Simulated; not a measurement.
## The puckered SnS monolayer under a gate

Aim: charge, voltage and capacitance of the puckered SnS monolayer in a field-effect set-up.

Main program and level: unnamed code; plane-wave DFT, PBE-D3(BJ), built-in PAW.

## (1) Set-up

The cell holds 4 atoms: 2 Sn and 2 S. Its edges and angles: a = 4.300 Å, b = 4.080 Å, c = 36.238 Å, α = 90.0°, β = 90.0°, γ = 90.0°. Vacuum lies along c.

## (2) Relaxing the slab

The starting cell is a guess, so the in-plane lattice and the atoms are relaxed first, with the slab cut off from its images along the normal.

Input file input.yaml:

```yaml
crystal:
  lattice:
    - [4.3, 0.0, 0.0]
    - [0.0, 4.08, 0.0]
    - [0.0, 0.0, 36.2376000003]
  atoms:
    - { symbol: Sn, position: [0.06, 0.0, 0.4636068614] }
    - { symbol: S, position: [0.44, 0.5, 0.466366426] }
    - { symbol: S, position: [0.94, 0.0, 0.533633574] }
    - { symbol: Sn, position: [0.56, 0.5, 0.5363931386] }
  periodic: [true, true, false]
kpoints:
  mp_grid: { grid: [8, 8, 1] }
hamiltonian:
  xc: pbe
  dispersion: d3bj
scf:
  occupations: { method: fermi_dirac, width: 0.05 }
  convergence: { dr2_threshold: 1.0e-09 }
relax:
  f_tol: 0.004
  max_steps: 90
  cell: {}
output:
  write_potential: true
  write_density: true
  volumetric_format: npy
```

On the command line:

```
$ dft run input.yaml --threads 4 --pin off --max-ram 8192MiB --backend cpu --events-out ev --progress --plain --runs-dir out
```

Numbers of over 12 decimals in the logs are rounded to 6 here.

The program printed:

```text
Warning: relax.cell: scf.convergence.dr2_threshold = 1e-9 eV is looser than the 2.50455619898e-10 eV advised for a relaxation that steers and ends on the stress (1e-10 eV for each atom of the cell: 4, times the square of relax.cell.stress_2d_tol = 0.05 N/m over 12.6 Å (the atoms' height at the walk's start and 5 Å past either face), 3.956e-2 GPa, over a crystal's default 0.05). What an SCF threshold leaves in a stress goes as its square root, and in the free energy as the threshold itself, and one threshold admits the most on a small cell: [figures from the program's tests cut] Set scf.convergence.dr2_threshold to 2.50455619898e-10 eV or tighter. [rest of the remark cut]
Engine: dft, aarch64-unknown-linux-gnu
Pseudopotentials: kind: paw
Pseudopotential: Sn, paw, valence charge 14, recommended cutoff 420 eV (normal), Sn.paw
Pseudopotential: S, paw, valence charge 6, recommended cutoff 420 eV (normal), S.paw
Functional definition: PBE
  parameter kappa = 0.804
  parameter beta = 0.066725
  exchange = pbe_x(kappa = kappa, mu = beta*pi^2/3)
  correlation = pbe_c(beta = beta)
Crystal: 4 atoms, lattice volume = 635.752 Å³
Basis set: ecut = 420 eV, 12427 PW (Γ), exchange–correlation on 60×60×486 points (8 copies of the dense FFT grid, shifted against one another)
Bands: 24, of which v1, the nominal top of the filled ones, is band 20 counted from 1 (19 counted from 0)
Symmetry: 4 space group operations
Space group: Pmn21 (ITA 31), of the structure as read, at distance tolerance 8.6e-5 Å
k-points: 25 of 64 (time reversal used)
Non-local potential: Sn, projectors of the file, l = 0: 2, l = 1: 2, l = 2: 2, l = 3: 2
Non-local potential: S, projectors of the file, l = 0: 2, l = 1: 2, l = 2: 2
PAW form: soft (Blöchl's): semilocal exchange-correlation on the pseudo side does not see the compensation charge
PAW one-centre angular grid: Sn, 590 points (default); XC on 64 Gauss nodes
PAW one-centre angular grid: S, 110 points (default); XC on 64 Gauss nodes
Initial density: superposition of atomic densities (neutral atoms: chi_scale 0, normalization atom), corrected by the library's trained network
Initial wavefunctions: pseudopotential atomic-orbital guess
Functional: x = pbe(κ = 0.804, μ = 0.219515), c = pbe(β = 0.066725)
SCF iter   1: F=—  HF=-13854.916623 eV  |F-HF|=—  |Δ(HF+E_count)|=         —  Δρ=8.77e-4  dr2=8.78e-3  ethr=1.77e-3  ⟨swp⟩=12.1  Hψ=4243  notcnv=0
preconditioner: auto → Resta (q_TF=auto, 1.721 Å⁻¹)  ε∞=1.6  [insulator: Δε(μ)=1.509 eV  Ē_g=8.278 eV  σ=0.050 eV  W_gap=1.00  n_scr=58 (ndim 8)  ℏωp=6.6 eV  f_vac=0.801  D(μ)=0.00/eV (n_scr^D=0)  ε∞_Penn≈1.6  vacuum switching on, ρ_ref=5.0e-3 e/Å³]
SCF iter   2: F=—  HF=-13854.913922 eV  |F-HF|=—  |Δ(HF+E_count)|=   2.70e-3  Δρ=4.25e-4  dr2=1.64e-3  ethr=2.19e-5  ⟨swp⟩=3.0  Hψ=1473  notcnv=0
SCF iter   3: F=—  HF=-13854.913884 eV  |F-HF|=—  |Δ(HF+E_count)|=   3.74e-5  Δρ=1.83e-4  dr2=2.74e-4  ethr=4.09e-6  ⟨swp⟩=3.6  Hψ=1325  notcnv=0
SCF iter   4: F=—  HF=-13854.914036 eV  |F-HF|=—  |Δ(HF+E_count)|=   1.51e-4  Δρ=4.85e-5  dr2=2.23e-5  ethr=6.86e-7  ⟨swp⟩=2.9  Hψ=1272  notcnv=0
SCF iter   5: F=—  HF=-13854.914117 eV  |F-HF|=—  |Δ(HF+E_count)|=   8.12e-5  Δρ=1.86e-5  dr2=3.27e-6  ethr=5.58e-8  ⟨swp⟩=2.8  Hψ=1235  notcnv=0
SCF iter   6: F=—  HF=-13854.914204 eV  |F-HF|=—  |Δ(HF+E_count)|=   8.70e-5  Δρ=6.90e-6  dr2=4.45e-7  ethr=8.17e-9  ⟨swp⟩=3.6  Hψ=1304  notcnv=0
SCF iter   7: F=—  HF=-13854.914204 eV  |F-HF|=—  |Δ(HF+E_count)|=   3.45e-8  Δρ=1.55e-6  dr2=1.77e-8  ethr=1.11e-9  ⟨swp⟩=3.5  Hψ=1309  notcnv=0
SCF iter   8: F=-13854.914204 eV  HF=-13854.914204 eV  |F-HF|=2.67e-9  |Δ(HF+E_count)|=   2.71e-8  Δρ=3.10e-7  dr2=5.89e-10  ethr=2.50e-12  ⟨swp⟩=10.0  Hψ=5544  notcnv=0
SCF 1 converged in 8 iterations: F = -13854.914204 eV  dr2 = 5.89e-10
  greatest PAW one-centre occupation: 0.992 electrons in one spin orbital (limit 2), on the Sn atom at site 3 (counted from 0), in its partial waves of l = 2
relax step   1: F+E_penalty+E_count = -13854.91420396 eV  Δ(F+E_penalty+E_count) = +0.000e0 eV  max|allowed force component| = 6.266e-1 eV/Å  Δτ_max = 0.0000 Å  P = +1.928 N/m  Ω = 635.752 Å³  fix = [c, alpha, beta]  reactions: c +0.000 N/m  (8 SCF iters, accepted)
Crystal: 4 atoms, lattice volume = 637.367 Å³
Basis set: ecut = 420 eV, 12435 PW (Γ), exchange–correlation on 60×60×486 points (8 copies of the dense FFT grid, shifted against one another)
Initial density: handed on by an earlier stage of this run
Initial wavefunctions: those handed on with the density
iter 1 solved again at ethr=4.48e-4 eV; its pass at ethr=3.10e-3 eV (dr2=1.79e-1 eV) is discarded
SCF iter   1: F=—  HF=-13855.106147 eV  |F-HF|=—  |Δ(HF+E_count)|=         —  Δρ=4.11e-3  dr2=1.80e-1  ethr=4.48e-4  ⟨swp⟩=2.0  Hψ=5138  notcnv=0
preconditioner: auto → Resta (q_TF=auto, 1.720 Å⁻¹)  ε∞=1.7  [insulator: Δε(μ)=1.653 eV  Ē_g=7.947 eV  σ=0.050 eV  W_gap=1.00  n_scr=58 (ndim 8)  ℏωp=6.6 eV  f_vac=0.794  D(μ)=0.00/eV (n_scr^D=0)  ε∞_Penn≈1.7  vacuum switching on, ρ_ref=4.6e-3 e/Å³]
SCF iter   2: F=—  HF=-13855.069730 eV  |F-HF|=—  |Δ(HF+E_count)|=   3.64e-2  Δρ=2.46e-3  dr2=3.41e-2  ethr=4.48e-4  ⟨swp⟩=4.3  Hψ=1464  notcnv=0
SCF iter   3: F=—  HF=-13855.066487 eV  |F-HF|=—  |Δ(HF+E_count)|=   3.24e-3  Δρ=1.02e-3  dr2=6.91e-3  ethr=8.53e-5  ⟨swp⟩=3.6  Hψ=1256  notcnv=0
SCF iter   4: F=—  HF=-13855.066099 eV  |F-HF|=—  |Δ(HF+E_count)|=   3.88e-4  Δρ=1.74e-4  dr2=1.59e-4  ethr=1.73e-5  ⟨swp⟩=2.6  Hψ=894  notcnv=0
SCF iter   5: F=—  HF=-13855.066175 eV  |F-HF|=—  |Δ(HF+E_count)|=   7.59e-5  Δρ=4.59e-5  dr2=1.14e-5  ethr=3.97e-7  ⟨swp⟩=2.9  Hψ=1226  notcnv=0
SCF iter   6: F=—  HF=-13855.066277 eV  |F-HF|=—  |Δ(HF+E_count)|=   1.02e-4  Δρ=1.14e-5  dr2=7.30e-7  ethr=2.86e-8  ⟨swp⟩=3.6  Hψ=1345  notcnv=0
SCF iter   7: F=—  HF=-13855.066365 eV  |F-HF|=—  |Δ(HF+E_count)|=   8.83e-5  Δρ=2.54e-6  dr2=5.04e-8  ethr=1.83e-9  ⟨swp⟩=3.2  Hψ=1211  notcnv=0
SCF iter   8: F=—  HF=-13855.066365 eV  |F-HF|=—  |Δ(HF+E_count)|=   1.19e-8  Δρ=1.10e-6  dr2=1.41e-8  ethr=1.26e-10  ⟨swp⟩=2.6  Hψ=1195  notcnv=0
SCF iter   9: F=-13855.066365 eV  HF=-13855.066365 eV  |F-HF|=3.64e-11  |Δ(HF+E_count)|=  7.09e-10  Δρ=2.28e-7  dr2=4.30e-10  ethr=2.50e-12  ⟨swp⟩=10.6  Hψ=5597  notcnv=0
SCF 2 converged in 9 iterations: F = -13855.066365 eV  dr2 = 4.30e-10
  greatest PAW one-centre occupation: 0.992 electrons in one spin orbital (limit 2), on the Sn atom at site 0 (counted from 0), in its partial waves of l = 2
[...]
SCF iter   1: F=—  HF=-13855.084691 eV  |F-HF|=—  |Δ(HF+E_count)|=         —  Δρ=6.60e-4  dr2=5.26e-3  ethr=1.30e-5  ⟨swp⟩=3.0  Hψ=4351  notcnv=0
preconditioner: auto → Resta (q_TF=auto, 1.720 Å⁻¹)  ε∞=1.7  [insulator: Δε(μ)=1.657 eV  Ē_g=7.955 eV  σ=0.050 eV  W_gap=1.00  n_scr=58 (ndim 8)  ℏωp=6.6 eV  f_vac=0.799  D(μ)=0.00/eV (n_scr^D=0)  ε∞_Penn≈1.7  vacuum switching on, ρ_ref=4.6e-3 e/Å³]
SCF iter   2: F=—  HF=-13855.083416 eV  |F-HF|=—  |Δ(HF+E_count)|=   1.27e-3  Δρ=3.79e-4  dr2=8.44e-4  ethr=1.30e-5  ⟨swp⟩=3.4  Hψ=1183  notcnv=0
SCF iter   3: F=—  HF=-13855.083296 eV  |F-HF|=—  |Δ(HF+E_count)|=   1.21e-4  Δρ=1.56e-4  dr2=1.83e-4  ethr=2.11e-6  ⟨swp⟩=3.0  Hψ=943  notcnv=0
SCF iter   4: F=—  HF=-13855.083281 eV  |F-HF|=—  |Δ(HF+E_count)|=   1.48e-5  Δρ=3.54e-5  dr2=9.41e-6  ethr=4.57e-7  ⟨swp⟩=2.9  Hψ=927  notcnv=0
SCF iter   5: F=—  HF=-13855.083321 eV  |F-HF|=—  |Δ(HF+E_count)|=   3.99e-5  Δρ=9.61e-6  dr2=6.77e-7  ethr=2.35e-8  ⟨swp⟩=3.3  Hψ=1252  notcnv=0
SCF iter   6: F=—  HF=-13855.083408 eV  |F-HF|=—  |Δ(HF+E_count)|=   8.70e-5  Δρ=2.54e-6  dr2=4.63e-8  ethr=1.69e-9  ⟨swp⟩=3.4  Hψ=1238  notcnv=0
SCF iter   7: F=—  HF=-13855.083408 eV  |F-HF|=—  |Δ(HF+E_count)|=   8.11e-9  Δρ=5.68e-7  dr2=1.57e-9  ethr=1.16e-10  ⟨swp⟩=3.3  Hψ=1277  notcnv=0
SCF iter   8: F=-13855.083408 eV  HF=-13855.083408 eV  |F-HF|=1.82e-12  |Δ(HF+E_count)|=   1.96e-9  Δρ=1.38e-7  dr2=1.19e-10  ethr=2.50e-12  ⟨swp⟩=11.5  Hψ=4739  notcnv=0
SCF 3 converged in 8 iterations: F = -13855.083408 eV  dr2 = 1.19e-10
relax step   3: F+E_penalty+E_count = -13855.08340793 eV  Δ(F+E_penalty+E_count) = -1.704e-2 eV  max|allowed force component| = 7.100e-2 eV/Å  Δτ_max = 0.0336 Å  P = +0.047 N/m  Ω = 638.076 Å³  energy of the carried Pulay correction = -7.149e-5 eV  fix = [c, alpha, beta]  reactions: c +0.000 N/m  (8 SCF iters, accepted)
[...]
relax step   4: F+E_penalty+E_count = -13855.08525641 eV  Δ(F+E_penalty+E_count) = -1.848e-3 eV  max|allowed force component| = 4.275e-2 eV/Å  Δτ_max = 0.0147 Å  P = -0.102 N/m  Ω = 643.962 Å³  energy of the carried Pulay correction = -2.514e-4 eV  fix = [c, alpha, beta]  reactions: c +0.000 N/m  (7 SCF iters, accepted)
[...]
relax step   5: F+E_penalty+E_count = -13855.08603059 eV  Δ(F+E_penalty+E_count) = -7.742e-4 eV  max|allowed force component| = 6.530e-3 eV/Å  Δτ_max = 0.0108 Å  P = -0.055 N/m  Ω = 644.511 Å³  energy of the carried Pulay correction = -2.681e-4 eV  fix = [c, alpha, beta]  reactions: c +0.000 N/m  (7 SCF iters, accepted)
[...]
relax step   6: F+E_penalty+E_count = -13855.08631376 eV  Δ(F+E_penalty+E_count) = -2.832e-4 eV  max|allowed force component| = 7.665e-3 eV/Å  Δτ_max = 0.0040 Å  P = +0.038 N/m  Ω = 642.985 Å³  energy of the carried Pulay correction = -2.217e-4 eV  fix = [c, alpha, beta]  reactions: c +0.000 N/m  (7 SCF iters, accepted)
[...]
relax step   7: F+E_penalty+E_count = -13855.08637644 eV  Δ(F+E_penalty+E_count) = -6.268e-5 eV  max|allowed force component| = 1.663e-3 eV/Å  Δτ_max = 0.0018 Å  P = -0.007 N/m  Ω = 643.759 Å³  energy of the carried Pulay correction = -2.452e-4 eV  fix = [c, alpha, beta]  reactions: c +0.000 N/m  (6 SCF iters, accepted)
Initial wavefunctions: pseudopotential atomic-orbital guess (no wavefunctions were taken with the density)
iter 1 solved again at ethr=8.60e-7 eV; its pass at ethr=3.10e-3 eV (dr2=3.44e-4 eV) is discarded
SCF iter   1: F=—  HF=-13855.086536 eV  |F-HF|=—  |Δ(HF+E_count)|=         —  Δρ=7.26e-6  dr2=6.16e-8  ethr=8.60e-7  ⟨swp⟩=5.0  Hψ=5976  notcnv=0
eigensolver tolerance schedule: the retry pair's looser diagonalisation over-reported the residual by 5582.73 of it (diagonalisation noise at an unbounded share of the residual, at the tolerance the schedule requests for it); recorded, not acted on — ethr = c·dr2/N_el stays at c = 1.0e-1
SCF iter   2: F=—  HF=-13855.086600 eV  |F-HF|=—  |Δ(HF+E_count)|=   6.31e-5  Δρ=3.40e-6  dr2=2.46e-8  ethr=1.54e-10  ⟨swp⟩=5.2  Hψ=2304  notcnv=0
SCF iter   3: F=—  HF=-13855.086601 eV  |F-HF|=—  |Δ(HF+E_count)|=   9.76e-7  Δρ=1.84e-6  dr2=3.81e-9  ethr=6.14e-11  ⟨swp⟩=2.8  Hψ=1192  notcnv=0
SCF iter   4: F=—  HF=-13855.086601 eV  |F-HF|=—  |Δ(HF+E_count)|=   7.37e-7  Δρ=4.14e-7  dr2=1.21e-9  ethr=2.50e-12  ⟨swp⟩=15.9  Hψ=5485  notcnv=0
SCF iter   5: F=-13855.086601 eV  HF=-13855.086601 eV  |F-HF|=3.25e-9  |Δ(HF+E_count)|=   5.67e-8  Δρ=1.06e-7  dr2=7.89e-11  ethr=2.50e-12  ⟨swp⟩=10.0  Hψ=3901  notcnv=0
SCF 8 converged in 5 iterations: F = -13855.086601 eV  dr2 = 7.89e-11
relax step   8: F+E_penalty+E_count = -13855.08660132 eV  Δ(F+E_penalty+E_count) = -2.249e-4 eV  max|allowed force component| = 1.780e-3 eV/Å  Δτ_max = 0.0000 Å  P = -0.008 N/m  Ω = 643.759 Å³  fix = [c, alpha, beta]  reactions: c +0.000 N/m  stress off target by 1.89e-2 N/m on what of the cell is left free  SCF on the basis re-selected at this cell (its energy is not comparable with the rows above)  (5 SCF iters)
basis re-selected at this cell: Δ(F+E_penalty+E_count) = -2.249e-4 eV, ΔP = -0.002 N/m vs the last step (what re-selecting the basis moved, of the pressure what is left beyond the Pulay correction that the steps carried, after the strain that the cell walked since its last selection, with what the two solves' SCF thresholds leave and, on support functions, any second-order correction that the steps lacked; it is no m [...]
SCF converged after 5 iterations
Free energy (F): -13855.086601 eV
Harris-Foulkes:  -13855.086601 eV  (|F-HF|=3.25e-9)
Internal energy: -13855.086601 eV  (E = F + TS)
E sigma→0 (E₀):  -13855.086601 eV
Fermi energy:    -3.887334 eV
--- Per-component energies (eV) ---
  E_band       = -702.821703
  E_kinetic    = 581.939023
  E_local      = -62511.848525  (includes V_loc(G=0)·N_el)
  E_nonlocal   = -8.445038
  E_hartree    = 31156.196865
  E_xc         = -959.226131
  E_vxc        = -365.851085  (∫ρ·V_xc dr)
  E_paw        = -9467.455518  (= ΣΔE_a)
  E_vpaw       = -711.010962  (= ΣTr[D̂ρ^β])
  E_aug_tail   = 0.000002  (compensation charges beyond the density's cutoff)
  E_ewald      = 27354.650044
  E_disp       = -0.897323  (pairwise vdW)
  E_smearing   = -0.000000  (= −TS)
  E_closure    = 0.000000  (closes the sum)
  Σ components = -13855.086601   (vs F -13855.086601, Δ=0.00e0)
--- Forces (eV/Å), atoms counted from 1 ---
  atom   1  Sn    -0.00040494    -0.00000000     0.00178021
  atom   2  S      0.00040517     0.00000000     0.00054835
  atom   3  S      0.00040517     0.00000000    -0.00054835
  atom   4  Sn    -0.00040494    -0.00000000    -0.00178021
  max |Σ_I F_I| component: 4.67e-7 eV/Å
--- 2D stress c σ (N/m, compression-positive) ---
        0.002181      -0.000000       0.000000
       -0.000000      -0.018885      -0.000000
        0.000000       0.000000       0.000000
  P = ½ c Tr σ = -0.0084 N/m
--- Band table (eV; the first three rows and the last of 25) ---
  k-point 0: bands = [... 16 lower, -7.5529, -6.2674, -6.1782, -4.7327, -2.9408, -1.3997, -0.9969, -0.7252]
  k-point 1: bands = [... 16 lower, -7.4311, -6.2478, -5.9443, -4.8294, -2.8045, -1.2471, -1.0838, -0.9434]
  k-point 2: bands = [... 16 lower, -7.1114, -6.1993, -5.4888, -5.1074, -2.4111, -2.3288, -1.2974, -1.0365]
  k-point 24: bands = [... 16 lower, -7.7726, -7.7726, -5.9849, -5.9849, -1.1740, -1.1740, -0.3798, -0.3798]
  the weakly bound empty levels are not read free of the cell's end (no_gap_told)
--- Relaxed structure (7 steps of the walk, 7 accepted, 1 SCFs on fresh bases) ---
  F+E_penalty+E_count = -13855.08660132 eV   max|allowed force component| = 1.780e-3 eV/Å   (the final SCF, on the basis selected at the relaxed cell)
  cell:  # Å, volume = 643.7588 Å³
    - [4.380291, 0.0, 0.0]
    - [0.0, 4.055653, 0.0]
    - [0.0, 0.0, 36.2376000003]
  atoms:
    - { symbol: Sn, position: [0.049185, 0, 0.459323] }
    - { symbol: S, position: [0.450815, 0.500000, 0.470049] }
    - { symbol: S, position: [0.950815, 0, 0.529951] }
    - { symbol: Sn, position: [0.549185, 0.500000, 0.540677] }
```

Run time: 84 s. Hardware: 4 threads of Arm Neoverse V1, shared host; peak memory 0.99 GiB.

Relaxation path:

| step | energy less that of the first step (eV) | largest force component (eV/Å) | volume (Å³) |
| --- | --- | --- | --- |
| 1 | 0.0000 | 0.6266 | 635.75 |
| 2 | -0.1522 | 0.2812 | 637.37 |
| 3 | -0.1692 | 0.0710 | 638.08 |
| 4 | -0.1711 | 0.0427 | 643.96 |
| 5 | -0.1718 | 0.0065 | 644.51 |
| 6 | -0.1721 | 0.0077 | 642.99 |
| 7 | -0.1722 | 0.0017 | 643.76 |
| 8* | -0.1724 | 0.0018 | 643.76 |

Relaxation steps marked * repeat the geometry before them on a plane-wave basis chosen anew for their cell, so energy and pressure can jump there.

The run keeps the 4 symmetry operations that it works with, so distortions that break them were not tested.

| cell as run | before | after | change |
| --- | --- | --- | --- |
| a (Å) | 4.300 | 4.380 | +1.9 % |
| b (Å) | 4.080 | 4.056 | -0.6 % |

The atoms that moved most (Å, along periodic axes as changes of fractional coordinates times the final cell, across vacuum about the mean position):

| atom | dx | dy | dz | length |
| --- | --- | --- | --- | --- |
| Sn1 | -0.047 | 0.000 | -0.155 | 0.162 |
| Sn4 | -0.047 | 0.000 | 0.155 | 0.162 |
| S2 | 0.047 | 0.000 | 0.133 | 0.142 |
| S3 | 0.047 | 0.000 | -0.133 | 0.142 |

The relaxed structure:

```xyz
4
Lattice="4.3803 0.0000 0.0000 0.0000 4.0557 0.0000 0.0000 0.0000 36.2376" Properties=species:S:1:pos:R:3
Sn    0.2154    0.0000   16.6448
S     1.9747    2.0278   17.0335
S     4.1648    0.0000   19.2041
Sn    2.4056    2.0278   19.5928
```

The lattice constant a goes from 4.300 to 4.380 Å.

[end of part 1 of 3]

[Logs are printed without paths, hosts, clocks, repeated set-up lines and the standing remarks that a program may print on its own settings, such as how far it seeks lower states.]

[Hosts, paths, dates, database ids (printed as entryN), source tags and the programs' standing remarks are cut or masked in the printed files.]

[Maps of the electrostatic potential energy from the program leave out the sawtooth potential of an applied field or a dipole correction, so their vacuum need not be flat; planar profiles and work functions include it.]
